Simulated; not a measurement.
# Sr on Pb(100): change of the work function, part 3 of 5

Aim: the work function of Pb(100) at several coverages of Sr (hollow site), and the dipole that each adsorbate carries.

Plane-wave DFT, PBE, built-in PAW (the session's first sound run).

So far, work function, upper face (eV): step 2 (the clean slab) 3.74; step 3 (37 atoms, coverage 0.111 ML, cell 3x3) 2.58.

## 4. The covered slab, k-mesh 5×5×1, coverage 0.25 ML

System of this step: Sr/Pb(100). The cell holds 17 atoms: 16 Pb and 1 Sr. Its edges and angles: a = 7.000 Å, b = 7.000 Å, c = 28.134 Å, α = 90.0°, β = 90.0°, γ = 90.0°. Vacuum lies along c.

Another coverage, to see how the dipoles act on each other as their distance changes.

input.yaml

```yaml
crystal:
  lattice:
    - [7.0003571338, 0.0, 0.0]
    - [0.0, 7.0003571338, 0.0]
    - [0.0, 0.0, 28.1335699067]
  atoms:
    - { symbol: Pb, position: [0.25, 0.25, 0.3199025232] }
    - { symbol: Pb, position: [0.0, 0.0, 0.4078757171] }
    - { symbol: Pb, position: [0.25, 0.25, 0.5042185264] }
    - { symbol: Pb, position: [0.0, 0.0, 0.5881310032] }
    - { symbol: Pb, position: [0.25, 0.75, 0.3199025232] }
    - { symbol: Pb, position: [0.0, 0.5, 0.4078757171] }
    - { symbol: Pb, position: [0.25, 0.75, 0.5042185264] }
    - { symbol: Pb, position: [0.0, 0.5, 0.5881310032] }
    - { symbol: Pb, position: [0.75, 0.25, 0.3199025232] }
    - { symbol: Pb, position: [0.5, 0.0, 0.4078757171] }
    - { symbol: Pb, position: [0.75, 0.25, 0.5042185264] }
    - { symbol: Pb, position: [0.5, 0.0, 0.5881310032] }
    - { symbol: Pb, position: [0.75, 0.75, 0.3199025232] }
    - { symbol: Pb, position: [0.5, 0.5, 0.4078757171] }
    - { symbol: Pb, position: [0.75, 0.75, 0.5042185264] }
    - { symbol: Pb, position: [0.5, 0.5, 0.5881310032] }
    - { symbol: Sr, position: [0.25, 0.25, 0.6800974768] }
kpoints:
  mp_grid: { grid: [5, 5, 1] }
hamiltonian:
  xc: pbe
scf:
  occupations: { method: fermi_dirac, width: 0.1 }
  convergence: { dr2_threshold: 1.0e-08 }
efield:
  axis: 3
  dipole_correction: true
  ramp_position: 0.97
  ramp_width: 0.06
relax:
  f_tol: 0.02
  max_steps: 60
  constraints: [{ sites: [0, 1, 4, 5, 8, 9, 12, 13] }]
output:
  bader: true
  dos: { projected: true, e_range: [-8, 4] }
  write_potential: true
  write_density: true
  volumetric_format: npy
  elf: true
```

Launch:

```sh
$ dft run input.yaml --threads 4 --pin off --max-ram 12288MiB --backend cpu --events-out ev --progress --plain --runs-dir out
```

Numbers of over 12 decimals in the logs are rounded to 6 here.

The program printed:

```text
[...]
Crystal: 17 atoms, lattice volume = 1378.686 Å³
Basis set: ecut = 420 eV, 26963 PW (Γ), exchange–correlation on 96×96×384 points (8 copies of the dense FFT grid, shifted against one another)
Bands: 141, of which v1, the nominal top of the filled ones, is band 117 counted from 1 (116 counted from 0)
Symmetry: 8 space group operations
[...]
k-points: 6 of 25
[...]
SCF iter   1: F=—  HF=-194045.375132 eV  |F-HF|=—  |Δ(HF+E_count)|=         —  Δρ=2.99e-3  dr2=6.05e0  ethr=1.77e-3  p=0.649 e·Å  D=8.52e-2 V/Å  ΔV_dip=-2.40 eV  dr2_dipole=4.13e0  V_vac-E_F(+/−)=1.35/3.75 eV  ⟨swp⟩=11.2  Hψ=4110  notcnv=0
[...]
SCF iter  11: F=-194045.082885 eV  HF=-194045.082885 eV  |F-HF|=1.63e-9  |Δ(HF+E_count)|=   2.09e-8  Δρ=3.91e-7  dr2=5.29e-9  ethr=4.27e-12  p=0.375 e·Å  D=4.93e-2 V/Å  ΔV_dip=-1.39 eV  dr2_dipole=1.35e-11  V_vac-E_F(+/−)=2.36/3.74 eV  ⟨swp⟩=12.2  Hψ=6988  notcnv=0
SCF 1 converged in 11 iterations: F = -194045.082885 eV  dr2 = 5.29e-9
[...]
relax step   1: F+E_penalty+E_count = -194045.08288549 eV  Δ(F+E_penalty+E_count) = +0.000e0 eV  max|allowed force component| = 4.761e-1 eV/Å  Δτ_max = 0.0000 Å  (11 SCF iters, accepted)
[...]
SCF iter   8: F=-194045.162962 eV  HF=-194045.162962 eV  |F-HF|=7.57e-9  |Δ(HF+E_count)|=   3.62e-8  Δρ=4.85e-7  dr2=9.24e-9  ethr=4.27e-12  p=0.399 e·Å  D=5.24e-2 V/Å  ΔV_dip=-1.47 eV  dr2_dipole=3.09e-10  V_vac-E_F(+/−)=2.26/3.73 eV  ⟨swp⟩=10.5  Hψ=7269  notcnv=0
SCF 2 converged in 8 iterations: F = -194045.162962 eV  dr2 = 9.24e-9
relax step   2: F+E_penalty+E_count = -194045.16296187 eV  Δ(F+E_penalty+E_count) = -8.008e-2 eV  max|allowed force component| = 3.340e-1 eV/Å  Δτ_max = 0.1337 Å  (8 SCF iters, accepted)
SCF iter   1: F=—  HF=-194045.227964 eV  |F-HF|=—  |Δ(HF+E_count)|=         —  Δρ=1.31e-3  dr2=7.14e-2  ethr=2.12e-4  p=0.399 e·Å  D=5.24e-2 V/Å  ΔV_dip=-1.47 eV  dr2_dipole=2.17e-3  V_vac-E_F(+/−)=2.26/3.73 eV  ⟨swp⟩=8.7  Hψ=3070  notcnv=0
[...]
SCF iter   9: F=-194045.218901 eV  HF=-194045.218901 eV  |F-HF|=2.85e-9  |Δ(HF+E_count)|=   1.30e-8  Δρ=3.85e-7  dr2=7.26e-9  ethr=4.27e-12  p=0.430 e·Å  D=5.64e-2 V/Å  ΔV_dip=-1.59 eV  dr2_dipole=1.82e-9  V_vac-E_F(+/−)=2.13/3.72 eV  ⟨swp⟩=12.7  Hψ=6916  notcnv=0
SCF 3 converged in 9 iterations: F = -194045.218901 eV  dr2 = 7.26e-9
relax step   3: F+E_penalty+E_count = -194045.21890088 eV  Δ(F+E_penalty+E_count) = -5.594e-2 eV  max|allowed force component| = 4.998e-2 eV/Å  Δτ_max = 0.1947 Å  (9 SCF iters, accepted)
[...]
relax step   4: F+E_penalty+E_count = -194045.22056377 eV  Δ(F+E_penalty+E_count) = -1.663e-3 eV  max|allowed force component| = 6.383e-2 eV/Å  Δτ_max = 0.1029 Å  (9 SCF iters, accepted)
SCF iter   1: F=—  HF=-194045.226525 eV  |F-HF|=—  |Δ(HF+E_count)|=         —  Δρ=4.89e-4  dr2=1.01e-2  ethr=5.85e-5  p=0.428 e·Å  D=5.62e-2 V/Å  ΔV_dip=-1.58 eV  dr2_dipole=1.18e-3  V_vac-E_F(+/−)=2.14/3.72 eV  ⟨swp⟩=5.3  Hψ=2114  notcnv=0  defer=4
[...]
SCF iter   9: F=-194045.225790 eV  HF=-194045.225790 eV  |F-HF|=5.82e-11  |Δ(HF+E_count)|=   3.35e-9  Δρ=2.02e-7  dr2=1.51e-9  ethr=4.27e-12  p=0.431 e·Å  D=5.66e-2 V/Å  ΔV_dip=-1.59 eV  dr2_dipole=2.83e-10  V_vac-E_F(+/−)=2.13/3.72 eV  ⟨swp⟩=12.5  Hψ=6232  notcnv=0
SCF 5 converged in 9 iterations: F = -194045.225790 eV  dr2 = 1.51e-9
relax step   5: F+E_penalty+E_count = -194045.22578989 eV  Δ(F+E_penalty+E_count) = -5.226e-3 eV  max|allowed force component| = 1.253e-2 eV/Å  Δτ_max = 0.0396 Å  (9 SCF iters, accepted)
[...]
SCF converged after 9 iterations
Free energy (F): -194045.225790 eV
[...]
Internal energy: -194044.943232 eV  (E = F + TS)
E sigma→0 (E₀):  -194045.084511 eV
Entropy (-TS):   -0.282558 eV (-16.621 meV/atom)
Fermi energy:    2.322747 eV
Dipole field:    D = 0.056586 V/Å  (p = 0.431132 e·Å, saw-weighted, corrected)
Work function:   Φ+ = 2.1258 eV   Φ− = 3.7177 eV
[...]
--- Forces (eV/Å), atoms counted from 1 ---
  atom   1  Pb     0.00000000     0.00000000     0.18362426
  atom   2  Pb     0.03600096     0.03600096    -0.19280985
  atom   3  Pb    -0.00000000     0.00000000     0.00477851
  atom   4  Pb    -0.00805543    -0.00805543    -0.00934768
  atom   5  Pb    -0.00000000     0.00000000     0.16794343
  atom   6  Pb     0.03600096    -0.03600096    -0.19280985
  atom   7  Pb     0.00000000     0.00000000     0.00577593
  atom   8  Pb    -0.00805543     0.00805543    -0.00934768
  atom   9  Pb     0.00000000     0.00000000     0.16794343
  atom  10  Pb    -0.03600096     0.03600096    -0.19280985
  atom  11  Pb    -0.00000000     0.00000000     0.00577593
  atom  12  Pb     0.00805543    -0.00805543    -0.00934768
  atom  13  Pb     0.00000000     0.00000000     0.25479768
  atom  14  Pb    -0.03600096    -0.03600096    -0.19280985
  atom  15  Pb     0.00000000     0.00000000     0.00546195
  atom  16  Pb     0.00805543     0.00805543    -0.00934768
  atom  17  Sr     0.00000000     0.00000000     0.01252934
  max |Σ_I F_I| component: 3.29e-7 eV/Å
--- Band table (eV; the first three rows and the last of 6) ---
  k-point 0: bands = [... 113 lower, 1.2005, 1.8963, 1.8963, 2.5707, 2.7700, 3.0431, 3.0471, 3.0471, ... 20 higher]
  k-point 1: bands = [... 113 lower, 1.2184, 1.7450, 1.9036, 2.2303, 2.6627, 2.6678, 2.8824, 3.0830, ... 20 higher]
  k-point 2: bands = [... 113 lower, 1.3043, 1.7684, 2.4544, 2.6022, 2.7289, 2.7545, 2.9088, 3.0661, ... 20 higher]
  k-point 5: bands = [... 113 lower, 1.6207, 1.8935, 1.9788, 2.0740, 2.1159, 2.4390, 2.5555, 2.7949, ... 20 higher]
--- Relaxed structure (5 steps of the walk, 5 accepted, 0 SCFs on fresh bases) ---
  F+E_penalty+E_count = -194045.22578989 eV   max|allowed force component| = 1.253e-2 eV/Å
  atoms:
    - { symbol: Pb, position: [0.25, 0.25, 0.3199025232] }
    - { symbol: Pb, position: [0.0, 0.0, 0.407876] }
    - { symbol: Pb, position: [0.25, 0.25, 0.509523] }
    - { symbol: Pb, position: [-0.012544, -0.012544, 0.588951] }
    - { symbol: Pb, position: [0.25, 0.75, 0.3199025232] }
    - { symbol: Pb, position: [0.0, 0.5, 0.407876] }
    - { symbol: Pb, position: [0.25, 0.75, 0.502465] }
    - { symbol: Pb, position: [-0.012544, 0.512544, 0.588951] }
    - { symbol: Pb, position: [0.75, 0.25, 0.3199025232] }
    - { symbol: Pb, position: [0.5, 0.0, 0.407876] }
    - { symbol: Pb, position: [0.75, 0.25, 0.502465] }
    - { symbol: Pb, position: [0.512544, -0.012544, 0.588951] }
    - { symbol: Pb, position: [0.75, 0.75, 0.3199025232] }
    - { symbol: Pb, position: [0.5, 0.5, 0.407876] }
    - { symbol: Pb, position: [0.75, 0.75, 0.499586] }
    - { symbol: Pb, position: [0.512544, 0.512544, 0.588951] }
    - { symbol: Sr, position: [0.25, 0.25, 0.666172] }
--- Bader charges: 17 sites ---
  site symbol  charge [e]  shift [e]
     0     Pb      0.0068     0.0000
     1     Pb     -0.0172     0.0000
     2     Pb      0.0213     0.0000
     3     Pb     -0.2888     0.0000
     4     Pb      0.0000     0.0000
     5     Pb     -0.0172     0.0000
     6     Pb      0.0539     0.0000
     7     Pb     -0.2888     0.0000
     8     Pb      0.0000     0.0000
     9     Pb     -0.0172     0.0000
    10     Pb      0.0539     0.0000
    11     Pb     -0.2888     0.0000
    12     Pb      0.0026     0.0000
    13     Pb     -0.0172     0.0000
    14     Pb      0.0887     0.0000
    15     Pb     -0.2888     0.0000
    16     Sr      0.9969     0.0000
  estimated error of the sums over rays = 4.7e-4 e
```

The job ended after 4 min (4 threads of Arm Neoverse V1, shared host; peak memory 4.1 GiB).

Relaxation path:

```tsv
step	energy less that of the first step (eV)	largest force component (eV/Å)
1	0.0000	0.4761
2	-0.0801	0.3340
3	-0.1360	0.0500
4	-0.1377	0.0638
5	-0.1429	0.0125
```

Forces are held to the 8 operations that the run works with; a distortion that breaks them can't arise in this run.

The atoms that moved most (Å):

```tsv
atom	dx	dy	dz	length
Sr17	0.000	0.000	-0.392	0.392
Pb3	0.000	0.000	0.149	0.149
Pb15	0.000	0.000	-0.130	0.130
Pb8	-0.088	0.088	0.023	0.126
Pb16	0.088	0.088	0.023	0.126
Pb12	0.088	-0.088	0.023	0.126
Pb4	-0.088	-0.088	0.023	0.126
Pb7	0.000	0.000	-0.049	0.049
```

Final coordinates:

```xyz
17
Lattice="7.0004 0.0000 0.0000 0.0000 7.0004 0.0000 0.0000 0.0000 28.1336" Properties=species:S:1:pos:R:3
Pb    1.7501    1.7501    9.0000
Pb    0.0000    0.0000   11.4750
Pb    1.7501    1.7501   14.3347
Pb   -0.0878   -0.0878   16.5693
Pb    1.7501    5.2503    9.0000
Pb    0.0000    3.5002   11.4750
Pb    1.7501    5.2503   14.1361
Pb   -0.0878    3.5880   16.5693
Pb    5.2503    1.7501    9.0000
Pb    3.5002    0.0000   11.4750
Pb    5.2503    1.7501   14.1361
Pb    3.5880   -0.0878   16.5693
Pb    5.2503    5.2503    9.0000
Pb    3.5002    3.5002   11.4750
Pb    5.2503    5.2503   14.0551
Pb    3.5880    3.5880   16.5693
Sr    1.7501    1.7501   18.7418
```

Numbers from this step:

```
energy at zero smearing        : -194045.0845 eV
work function, upper face      : 2.126 eV
work function, lower face      : 3.718 eV
dipole along the normal        : 0.4311 e·Å
step between the vacuum levels : -1.592 eV
```

The density of states has structure finer than the step of the table below, so its rows give means over 0.25 eV, whole bins alone (the curve runs from -8 to 1.98 eV). Peaks (eV: height): -7.910: 43.4, -0.210: 22.5, 0.750: 28.3, 1.380: 51.6, 1.470: 51.7, 1.590: 26.1, 1.770: 25.0.

Density of states against energy, zero at the Fermi level; means over each step:

```tsv
energy (eV)	density of states (states/eV a cell)
-7.75	10.9
-7.50	11.4
-7.25	12.9
-7.00	8.39
-6.75	4.52
-6.50	0.308
-6.25	0
-6.00	0
-5.75	0
-5.50	0
-5.25	0
-5.00	0
-4.75	0
-4.50	0
-4.25	0
-4.00	0
-3.75	0.0313
-3.50	3.39
-3.25	4.55
-3.00	6.29
-2.75	6.01
-2.50	14.3
-2.25	16.3
-2.00	15.1
-1.75	11.9
-1.50	9.30
-1.25	10.4
-1.00	14.0
-0.75	5.89
-0.50	6.92
-0.25	9.99
0.00	8.44
0.25	12.1
0.50	11.4
0.75	19.1
1.00	14.5
1.25	14.5
1.50	21.7
1.75	16.8
```

Projected DOS per atom over height of the atomic layer and energy from the Fermi level. Layers: Pb4 Pb4 Pb4 Pb4 Sr from below.

Values in states/eV, 22 rows by 5 columns, each cell a mean:
```
0.71 0.67 0.69 0.52 0.08
0.76 0.63 0.74 0.81 0.25
1.16 0.57 0.77 1.03 0.35
0.68 0.46 0.58 0.75 0.93
0.48 0.37 0.44 0.68 0.64
0.54 0.35 0.26 0.52 0.23
0.86 0.58 0.40 0.81 0.33
0.63 0.53 0.45 0.59 0.21
0.84 0.80 0.67 0.84 0.11
0.71 1.00 1.14 1.02 0.21
0.23 0.43 0.55 0.40 0.08
0.20 0.33 0.40 0.34 0.04
0.03 0.06 0.07 0.07 0.02
0.00 0.00 0.00 0.00 0.00
0.00 0.00 0.00 0.00 0.00
0.00 0.00 0.00 0.00 0.00
0.00 0.00 0.00 0.00 0.00
0.00 0.00 0.00 0.00 0.00
0.04 0.01 0.00 0.01 0.00
0.49 0.46 0.34 0.43 0.01
0.76 0.95 0.82 0.72 0.05
0.94 0.65 0.70 0.74 0.04
```
Columns: height of the atomic layer (Å) from 9 to 18.7 (not evenly spaced); rows upwards: energy from the Fermi level (eV) from -7.96 to 1.95.

Valence density in the ca plane at fractional y = 0.250, with atoms of Pb and Sr within 0.2 Å of it. It is the smooth field of the valence electrons, not physical close to the nuclei.

Ten steps, logarithmic in the rise over the least value, from '0' (0.00 × 1e0 e/Å³) to '9' (8.78 × 1e0 e/Å³), each cell a mean:
```
11111111111122111111111000000000000000000000
22111111112343321111110000000000000000000000
43111111123566532111000000000000000000000000
64211001135798742110000000000000000000000000
74211001135899752110000000000000000000000000
64211001135798742110000000000000000000000000
43111111123566532111000000000000000000000000
22111111112333321111110000000000000000000000
11111111111122111111111000000000000000000000
11111111111111111111111100000000000000000000
21111111111222221111111112110000000000000000
32111111112355432111111345431000000000000000
53211100113578753111112567652100000000000000
74211000124799863111113676763100000000000000
74211000124799863111113676763100000000000000
53211100113578753111112567652100000000000000
32111111112355432111111345431000000000000000
21111111111222221111111112110000000000000000
11111111111111111111111100000000000000000000
```
Columns run along c (16.0 Å, from fractional 0.34 to 0.91 of the cell), rows up along a (7.0 Å). Atoms in or near the plane, at fractional coordinates: Pb at (0.51, 0.25), Pb at (0.50, 0.75), Sr at (0.67, 0.25).

ELF in the ca plane at fractional y = 0.250, with atoms of Pb and Sr within 0.2 Å of it. It is the smooth field of the valence electrons, not physical close to the nuclei.

Ten even steps from '0' (0.00) to '9' (0.85), each cell a mean:
```
32222222122333222222222221111123322100000000
33222211123444332222222221111111110000000000
43322111234434433211111111110000000000000000
44322111244201343211111000000000000000000000
34322111344100243211100000000000000000000000
44322111244201343211111100000000000000000000
43322111234444433211111111110000000000000000
33222221123444332222222221111111110000000000
32222222122333222222222221111123322100000000
22222222111222222222232110000124554321000000
33222221112333332222221112210024677542100000
43222211124444433222211379862013688764210000
43322111134432343222102898995112689875310000
34322111244300144321104972697202689876320000
34322111244300144321104972697202689876320000
43322111134432343222102899995112689875310000
43222211124444433222211378862013688764210000
33222221112333332222221112210024677542100000
22222222111222222222232110000124554321000000
```
Columns run along c (16.0 Å, from fractional 0.34 to 0.91 of the cell), rows up along a (7.0 Å). Atoms in or near the plane, at fractional coordinates: Pb at (0.51, 0.25), Pb at (0.50, 0.75), Sr at (0.67, 0.25).

Electrostatic potential energy in the ca plane at fractional y = 0.250, with atoms of Pb and Sr within 0.2 Å of it. With pseudopotentials it is smooth inside the atoms' cores, unlike the true potential.

Values in eV, 10 rows by 16 columns, each cell a mean:
```
  2   4   4   3  -2   2   4   5   5   4   4   5   5   5   5   5
-11   4   5  -4 -33 -16   4   5   6   5   5   5   5   5   5   5
-19   5   5 -11 -30 -24   4   6   6   6   5   5   5   5   5   5
 -6   4   5  -1 -26 -10   4   5   6   5   5   5   5   5   5   5
  4   4   4   4   1   3   4   4   4   3   4   4   5   5   5   5
  2   4   4   4  -1   0   4   4   0  -4   1   4   5   5   5   5
-11   4   5   1 -30 -23   3   3 -16 -32  -5   3   4   5   5   5
-19   5   5  -3 -31 -29   3   3 -25 -40  -9   3   4   5   5   5
 -6   4   5   2 -23 -16   4   4 -10 -24  -3   3   4   5   5   5
  4   4   4   4   2   3   4   4   2  -1   2   4   5   5   5   5
```
Columns run along c (16.0 Å, from fractional 0.34 to 0.91 of the cell; values clipped at the 3rd and 97th percentile), rows up along a (7.0 Å). Atoms in or near the plane, at fractional coordinates: Pb at (0.51, 0.25), Pb at (0.50, 0.75), Sr at (0.67, 0.25).

The relaxation took 5 steps and lowered the energy by 0.14 eV; the largest force on the free atoms ends at 0.013 eV/Å.

By hand: a sheet of dipoles makes a step −p/(ε₀A) in the electron's potential. With e/ε₀ = 180.95 V·Å, p = 0.4311 e·Å and A = 49.01 Å², that is −180.95 × (0.4311) / 49.01 = -1.592 eV, and the two vacuum levels of the run differ by -1.592 eV.

The covered face has 2.13 eV, -1.61 eV against the clean one; the bare back face has moved by -0.01 eV, a measure of how thin the slab is.

## 5. The covered slab, k-mesh 5×5×1, coverage 0.5 ML

System of this step: Sr/Pb(100). The cell holds 18 atoms: 16 Pb and 2 Sr. Its edges and angles: a = 7.000 Å, b = 7.000 Å, c = 28.134 Å, α = 90.0°, β = 90.0°, γ = 90.0°. Vacuum lies along c.

Another coverage, to see how the dipoles act on each other as their distance changes.

Edit input.yaml of step 4 so:

```diff
@@ -23,2 +23,3 @@
     - { symbol: Sr, position: [0.25, 0.25, 0.6800974768] }
+    - { symbol: Sr, position: [0.75, 0.75, 0.6800974768] }
 kpoints:
@@ -45,2 +46 @@
   volumetric_format: npy
-  elf: true
```

The program printed:

```text
[...]
Crystal: 18 atoms, lattice volume = 1378.686 Å³
Basis set: ecut = 420 eV, 26963 PW (Γ), exchange–correlation on 96×96×384 points (8 copies of the dense FFT grid, shifted against one another)
Bands: 147, of which v1, the nominal top of the filled ones, is band 122 counted from 1 (121 counted from 0)
Symmetry: 16 space group operations
[...]
2     Pb      0.0841     0.0000
     3     Pb     -0.4763     0.0000
     4     Pb      0.0011     0.0000
     5     Pb     -0.0236     0.0000
     6     Pb      0.0526     0.0000
     7     Pb     -0.4763     0.0000
[...]
14     Pb      0.0841     0.0000
    15     Pb     -0.4763     0.0000
    16     Sr      0.8498     0.0000
    17     Sr      0.8498     0.0000
  estimated error of the sums over rays = 3.1e-4 e
[key lines of the parts left out:]
SCF converged after 7 iterations
Free energy (F): -197589.595449 eV
Fermi energy:    2.462474 eV
Dipole field:    D = 0.035119 V/Å  (p = 0.267575 e·Å, saw-weighted, corrected)
Work function:   Φ+ = 2.7682 eV   Φ− = 3.7563 eV
```

The job ended after 3.3 min (4 threads; peak memory 4.2 GiB).

Relaxation path:

```tsv
step	energy less that of the first step (eV)	largest force component (eV/Å)
1	0.0000	0.2374
2	-0.0371	0.1020
3	-0.0508	0.0274
4	-0.0516	0.0051
```

Forces are held to the 16 operations that the run works with; a distortion that breaks them can't arise in this run.

The atoms that moved most (Å):

```tsv
atom	dx	dy	dz	length
Pb7	0.000	0.000	-0.124	0.124
Pb11	0.000	0.000	-0.124	0.124
Sr18	0.000	0.000	-0.075	0.075
Sr17	0.000	0.000	-0.075	0.075
Pb4	0.000	0.000	0.032	0.032
Pb16	0.000	0.000	0.032	0.032
Pb8	0.000	0.000	0.032	0.032
Pb12	0.000	0.000	0.032	0.032
```

Final coordinates:

```cif
data_structure
_symmetry_space_group_name_H-M 'P 1'
_symmetry_Int_Tables_number 1
_cell_length_a 7.0004
_cell_length_b 7.0004
_cell_length_c 28.1336
_cell_angle_alpha 90.000
_cell_angle_beta 90.000
_cell_angle_gamma 90.000
_cell_volume 1378.69
loop_
_atom_site_label
_atom_site_type_symbol
_atom_site_fract_x
_atom_site_fract_y
_atom_site_fract_z
_atom_site_occupancy
Pb1 Pb 0.25000 0.25000 0.31990 1
Pb2 Pb 0.00000 0.00000 0.40788 1
Pb3 Pb 0.25000 0.25000 0.50430 1
Pb4 Pb 0.00000 0.00000 0.58926 1
Pb5 Pb 0.25000 0.75000 0.31990 1
Pb6 Pb 0.00000 0.50000 0.40788 1
Pb7 Pb 0.25000 0.75000 0.49981 1
Pb8 Pb 0.00000 0.50000 0.58926 1
Pb9 Pb 0.75000 0.25000 0.31990 1
Pb10 Pb 0.50000 0.00000 0.40788 1
Pb11 Pb 0.75000 0.25000 0.49981 1
Pb12 Pb 0.50000 0.00000 0.58926 1
Pb13 Pb 0.75000 0.75000 0.31990 1
Pb14 Pb 0.50000 0.50000 0.40788 1
Pb15 Pb 0.75000 0.75000 0.50430 1
Pb16 Pb 0.50000 0.50000 0.58926 1
Sr17 Sr 0.25000 0.25000 0.67742 1
Sr18 Sr 0.75000 0.75000 0.67742 1
```

The relaxation took 4 steps and lowered the energy by 0.052 eV; the largest force on the free atoms ends at 0.0051 eV/Å.

The covered face has 2.77 eV, -0.97 eV against the clean one; the bare back face has moved by +0.03 eV, a measure of how thin the slab is.

## 6. Work function against coverage

This step: plane-wave DFT, PBE, built-in PAW; work function against coverage.

The runs are now put side by side.

Numbers from this step:

- work function of the clean face: 3.740 eV
- largest change of the work function: -1.614 eV

The work function of the covered face by coverage:

```tsv
coverage (adsorbates/nm²)	work function of the covered face (eV)
0.00	3.74
0.91	2.58
2.04	2.13
4.08	2.77
```

The dipole per adsorbate comes from the change of the cell's dipole. Coverage, by row:

```tsv
coverage (1/nm²)	coverage (ML)	work function (eV)	change (eV)	dipole per adsorbate, positive end outwards (debye)	mean height of the added atoms over the highest substrate atom (Å)
0.9068	0.1111	2.579	-1.161	3.25	2.064
2.041	0.25	2.126	-1.614	2.087	2.172
4.081	0.5	2.768	-0.9717	0.651	2.48
```

(Continued in part 4 of 5.)

[Logs are printed without paths, hosts, clocks, repeated set-up lines and the standing remarks that a program may print on its own settings, such as how far it seeks lower states.]

[Hosts, paths, dates, database ids (printed as entryN), source tags and the programs' standing remarks are cut or masked in the printed files.]

[Maps of the electrostatic potential energy from the program leave out the sawtooth potential of an applied field or a dipole correction, so their vacuum need not be flat; planar profiles and work functions include it.]

[The density of states shown here was stored with 400 of the rows of the run's finer table, so its peaks can read low, often by over a quarter, or be missed, and its means over a window can be off by a tenth or more.]
